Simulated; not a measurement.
# SiSe2 (1T monolayer): band edges against the vacuum level

Aim: where the band edges of SiSe2 (1T monolayer) lie below the vacuum, level by level.

Main program and level: unnamed code; density functionals and G0W0, plane waves, PAW, Coulomb interaction cut off across the vacuum.

Most raw output is cut from this account.

## 1. The structure

The cell holds 3 atoms: 1 Si and 2 Se. Its edges and angles: a = 3.508 Å, b = 3.508 Å, c = 28.900 Å, α = 90.0°, β = 90.0°, γ = 120.0°. Vacuum lies along c.

As a file:

```cif
data_structure
_symmetry_space_group_name_H-M 'P 1'
_symmetry_Int_Tables_number 1
_cell_length_a 3.5082
_cell_length_b 3.5082
_cell_length_c 28.9000
_cell_angle_alpha 90.000
_cell_angle_beta 90.000
_cell_angle_gamma 120.000
_cell_volume 308.04
loop_
_atom_site_label
_atom_site_type_symbol
_atom_site_fract_x
_atom_site_fract_y
_atom_site_fract_z
_atom_site_occupancy
Si1 Si 0.00000 0.00000 0.50000 1
Se2 Se 0.33333 0.66667 0.54970 1
Se3 Se 0.66667 0.33333 0.45030 1
```

The structure was relaxed with PBE. The runs that relaxed it are not among those shown. The Coulomb interaction is cut off across the vacuum.

## 2. PBE, 6×6×1 mesh

The cheap functional maps the bands first; the places of the edges decide which points the dearer methods must see.

This step: DFT, PBE, plane waves, PAW; PAW set soft_1.

input.yaml

```yaml
crystal:
  lattice:
    - [3.5082383166, 0.0, 0.0]
    - [-1.7541191583, 3.0382235047, 0.0]
    - [0.0, 0.0, 28.9]
  atoms:
    - { symbol: Si, position: [0.0, 0.0, 0.5] }
    - { symbol: Se, position: [0.3333333333, 0.6666666667, 0.5496987747] }
    - { symbol: Se, position: [0.6666666667, 0.3333333333, 0.4503012253] }
  periodic: [true, true, false]
kpoints:
  mp_grid: { grid: [6, 6, 1] }
  band_path:
    path:
      - [0, 0, 0]
      - [0.5, 0, 0]
      - [0.3333333333333, 0.3333333333333, 0]
      - [0, 0, 0]
    npoints: 10
hamiltonian:
  xc: pbe
  pseudopotentials: { kind: paw, paw: { folder: soft_1 } }
scf:
  occupations: { method: fermi_dirac, width: 0.02 }
  n_extra_bands: 5
output:
  eigenvalues: true
  forces: true
  stress: true
  write_density: true
  write_potential: true
  elf: true
  volumetric_format: npy
```

The run is started by

```bash
$ dft run input.yaml --threads 4 --pin off --max-ram 17510MiB --backend cpu --events-out ev --progress --plain --runs-dir out
```

Wall time 2.6 s (4 threads of Arm Neoverse V1, shared host); peak memory 0.57 GiB; 9.6 s of CPU time.

Numbers from this step:

| Property | Result |
| --- | --- |
| filled bands | 18 |
| gap | 0.4780 eV |
| valence top at | k = (0.150, 0.000, 0.000) |
| conduction bottom at | M |
| least direct gap | 1.087 eV |
| cell height | 28.9 Å |
| thickness between outer atoms | 2.873 Å |
| ionisation potential (top face) | 5.646 eV |
| electron affinity (top face) | 5.168 eV |

The gap is indirect, with the least direct gap 0.61 eV higher.

The planar mean of the electrostatic potential energy by height above the sheet's middle:

```csv
height above the sheet's middle (Å),planar mean of the electrostatic potential energy (eV)
-5.5,-3.1e-4
-5.0,-0.00132
-4.5,-0.00566
-4.0,-0.0249
-3.5,-0.108
-3.0,-0.478
-2.5,-2.14
-2.0,-6.93
-1.5,-7.72
-1.0,-9.72
-0.5,-11.8
0.0,-12.4
0.5,-11.8
1.0,-9.72
1.5,-7.72
2.0,-6.93
2.5,-2.14
3.0,-0.478
3.5,-0.108
4.0,-0.0249
4.5,-0.00566
5.0,-0.00132
5.5,-3.1e-4
```

## 3. HSE06, 6×6×1 mesh

The screened hybrid is the usual rung above semilocal functionals: a quarter of exact exchange, cut off beyond a few ångström.

This step: DFT, HSE06, plane waves, PAW; PAW set soft_1.

input.yaml

```yaml
crystal:
  lattice:
    - [3.5082383166, 0.0, 0.0]
    - [-1.7541191583, 3.0382235047, 0.0]
    - [0.0, 0.0, 28.9]
  atoms:
    - { symbol: Si, position: [0.0, 0.0, 0.5] }
    - { symbol: Se, position: [0.3333333333, 0.6666666667, 0.5496987747] }
    - { symbol: Se, position: [0.6666666667, 0.3333333333, 0.4503012253] }
  periodic: [true, true, false]
kpoints:
  mp_grid: { grid: [6, 6, 1] }
  band_path:
    path:
      - [0.0, 0.0, 0.0]
      - [0.5, 0.0, 0.0]
      - [0.3333333333, 0.3333333333, 0.0]
      - [0.15, 0.0, 0.0]
    npoints: 1
hamiltonian:
  xc: hse06
  pseudopotentials: { kind: paw, paw: { folder: soft_1 } }
scf:
  occupations: { method: fixed }
  n_extra_bands: 5
  convergence: { dr2_threshold: 1.0e-10 }
output:
  eigenvalues: true
```

Run time: 54 s. Hardware: 4 threads; peak memory 3.7 GiB.

Numbers from this step:

- gap: 1.122 eV
- valence top at: k = (0.150, 0.000, 0.000)
- conduction bottom at: M
- least direct gap: 1.783 eV
- cell height: 28.9 Å
- thickness between outer atoms: 2.873 Å
- ionisation potential (top face): 6.172 eV
- electron affinity (top face): 5.050 eV
- exact-exchange fraction: 0.25

The gap stands +0.64 eV against PBE.

## 4. PBE0, 6×6×1 mesh

PBE0 keeps its quarter of exact exchange at all distances, which suits crystals with ε∞ near 4 best.

This step: DFT, PBE0, plane waves, PAW; PAW set soft_1.

input.yaml, as its differences from that of step 3:

```diff
@@ -20,3 +20,3 @@
 hamiltonian:
-  xc: hse06
+  xc: pbe0
   pseudopotentials: { kind: paw, paw: { folder: soft_1 } }
@@ -25,3 +25,2 @@
   n_extra_bands: 5
-  convergence: { dr2_threshold: 1.0e-10 }
 output:
```

Elapsed: 52 s, on 4 threads; peak memory 3.7 GiB; 3.2 min of CPU time.

This step gave:

| Quantity | Value |
| --- | --- |
| gap | 1.794 eV |
| valence top at | k = (0.150, 0.000, 0.000) |
| conduction bottom at | M |
| least direct gap | 2.473 eV |
| ionisation potential (top face) | 6.508 eV |
| electron affinity (top face) | 4.713 eV |

The gap stands +1.32 eV against PBE.

## 5. G0W0@PBE, 116 bands, 6×6×1 mesh

Now the one-shot GW correction: screening in the RPA, then the self-energy of the levels asked for. This step takes PAW set soft_1 files.

This step: G0W0 on PBE, plane waves, PAW; PAW set soft_1.

input.yaml

```yaml
crystal:
  lattice:
    - [3.5082383166, 0.0, 0.0]
    - [-1.7541191583, 3.0382235047, 0.0]
    - [0.0, 0.0, 28.9]
  atoms:
    - { symbol: Si, position: [0.0, 0.0, 0.5] }
    - { symbol: Se, position: [0.3333333333, 0.6666666667, 0.5496987747] }
    - { symbol: Se, position: [0.6666666667, 0.3333333333, 0.4503012253] }
  periodic: [true, true, false]
kpoints:
  mp_grid: { grid: [6, 6, 1] }
hamiltonian:
  xc: pbe
  pseudopotentials: { kind: paw, paw: { folder: soft_1 } }
scf:
  occupations: { method: fixed }
gw:
  n_empty_bands: 98
  ecut_chi: 27.0
  qp_bands: [v2, c2]
  qp_kpoints: band_edges
  screening: { model: contour_deformation }
```

It took 17 s on 4 threads; peak memory 0.7 GiB; 64 s of CPU time.

Numbers from this step:

| Quantity | Value |
| --- | --- |
| bands summed | 116 |
| plane waves in the screening matrix | 115 |
| G0W0 gap on the mesh | 1.304 eV |
| k of the valence top | 0, 0.1667, 0 |
| k of the conduction bottom | 0, -0.5, 0 |
| starting gap on the mesh | 0.4902 eV |
| least direct G0W0 gap on the computed points | 1.983 eV |

The gap on the mesh goes from 0.49 eV to 1.30 eV, a correction of +0.81 eV. Between the two edge states, bare exchange in place of the xc potential would open the gap by 5.34 eV, and correlation takes back 4.53 eV.

## 6. G0W0@PBE, 295 bands, 6×6×1 mesh

Bands and screening cutoff are moved together, since each hides the error of the other.

input.yaml, as its differences from that of step 5:

```diff
@@ -18,4 +18,4 @@
 gw:
-  n_empty_bands: 98
-  ecut_chi: 27.0
+  n_empty_bands: 277
+  ecut_chi: 54.0
   qp_bands: [v2, c2]
```

It took 61 s on 4 threads; peak memory 1.6 GiB; 3.8 min of CPU time.

Numbers from this step:

| Property | Result |
| --- | --- |
| bands summed | 295 |
| plane waves in the screening matrix | 275 |
| G0W0 gap on the mesh | 1.411 eV |
| k of the valence top | 0, 0.1667, 0 |
| k of the conduction bottom | 0, -0.5, 0 |
| starting gap on the mesh | 0.4902 eV |
| least direct G0W0 gap on the computed points | 2.063 eV |

Against the run with 6×6×1 mesh, 98 empty bands, screening to 27 eV, PAW set soft_1 files, the gap moves by +0.11 eV.

## 7. G0W0@PBE, 615 bands, 6×6×1 mesh

input.yaml, as its differences from that of step 6:

```diff
@@ -17,5 +17,6 @@
   occupations: { method: fixed }
+  convergence: { dr2_threshold: 1.0e-10 }
 gw:
-  n_empty_bands: 277
-  ecut_chi: 54.0
+  n_empty_bands: 597
+  ecut_chi: 90.0
   qp_bands: [v2, c2]
```

Run time: 4.6 min. Hardware: 4 threads; peak memory 3.7 GiB.

Numbers from this step:

| Item | Value |
| --- | --- |
| bands summed | 615 |
| plane waves in the screening matrix | 615 |
| G0W0 gap on the mesh | 1.526 eV |
| k of the valence top | 0, 0.1667, 0 |
| k of the conduction bottom | 0, -0.5, 0 |
| starting gap on the mesh | 0.4903 eV |
| least direct G0W0 gap on the computed points | 2.153 eV |

Against the run with 6×6×1 mesh, 277 empty bands, screening to 54 eV, PAW set soft_1 files, the gap moves by +0.11 eV.

## 8. G0W0@PBE, 1115 bands, 6×6×1 mesh

input.yaml, as its differences from that of step 7:

```diff
@@ -17,6 +17,5 @@
   occupations: { method: fixed }
-  convergence: { dr2_threshold: 1.0e-10 }
 gw:
-  n_empty_bands: 597
-  ecut_chi: 90.0
+  n_empty_bands: 1097
+  ecut_chi: 135.0
   qp_bands: [v2, c2]
```

Elapsed: 17 min, on 4 threads; peak memory 8.5 GiB; 67 min of CPU time.

Numbers from this step:

| Quantity | Value |
| --- | --- |
| bands summed | 1115 |
| plane waves in the screening matrix | 1105 |
| G0W0 gap on the mesh | 1.594 eV |
| k of the valence top | 0, 0.1667, 0 |
| k of the conduction bottom | 0, -0.5, 0 |
| starting gap on the mesh | 0.4902 eV |
| least direct G0W0 gap on the computed points | 2.205 eV |

Against the run with 6×6×1 mesh, 597 empty bands, screening to 90 eV, PAW set soft_1 files, the gap moves by +0.07 eV.

## 9. Edges on one scale

Energies in eV below the vacuum level of the top face. Times are wall times on 4 threads of Arm Neoverse V1, shared host, good to a factor of about two.

```csv
level,mesh,ionisation potential,electron affinity,difference,time
PBE,6×6×1,5.65,5.17,0.48,2.6 s
HSE06,6×6×1,6.17,5.05,1.12,54 s
PBE0,6×6×1,6.51,4.71,1.79,52 s
"G0W0@PBE, 116 bands",6×6×1,5.63,4.33,1.30,17 s
"G0W0@PBE, 295 bands",6×6×1,5.98,4.57,1.41,61 s
"G0W0@PBE, 615 bands",6×6×1,6.26,4.73,1.53,4.6 min
"G0W0@PBE, 1115 bands",6×6×1,6.43,4.84,1.59,17 min
```

## 10. What came out

```yaml
pbe: IP 5.65 eV, EA 5.17 eV
hse06: IP 6.17 eV, EA 5.05 eV
pbe0: IP 6.51 eV, EA 4.71 eV
g0w0_pbe_1115_bands_short_of_the_band_limit: IP 6.43 eV, EA 4.84 eV
estimated_g0w0_limit: IP 6.65 eV, EA 4.97 eV
known_limits: not at the basis limit; coarse mesh for a sheet; no spin-orbit coupling
```

What this shows: From 116 to 1115 bands the ionisation potential grows by +0.80 eV while the gap changes by +0.29 eV. A line in one over the bands estimates limits of 6.65 eV and 4.97 eV; the pair below gives 6.52 eV for the first, so the estimate is still climbing and is likely low. Absolute G0W0 levels, the valence edge above all, usually converge more slowly with bands than the gap, and all values hold for this one mesh. The mesh in the plane is coarse for a sheet; gap and any exciton binding can still move on denser ones. The many-body steps are scalar-relativistic: spin-orbit coupling is not in them.

[Paths, hosts, dates, memory and timing lines, banners, echoed tables and standing remarks are left out of the program output.]

[Logs are printed without paths, hosts, clocks, repeated set-up lines and the standing remarks that a program may print on its own settings, such as how far it seeks lower states.]

[Runs of the session that timed out or met a known fault of the program may be left out.]

[Cells called generated may have been cut or substituted from an entry of the Crystallography Open Database or the Materials Project.]

[Hosts, paths, dates, database ids (printed as entryN), source tags and the programs' standing remarks are cut or masked in the printed files.]
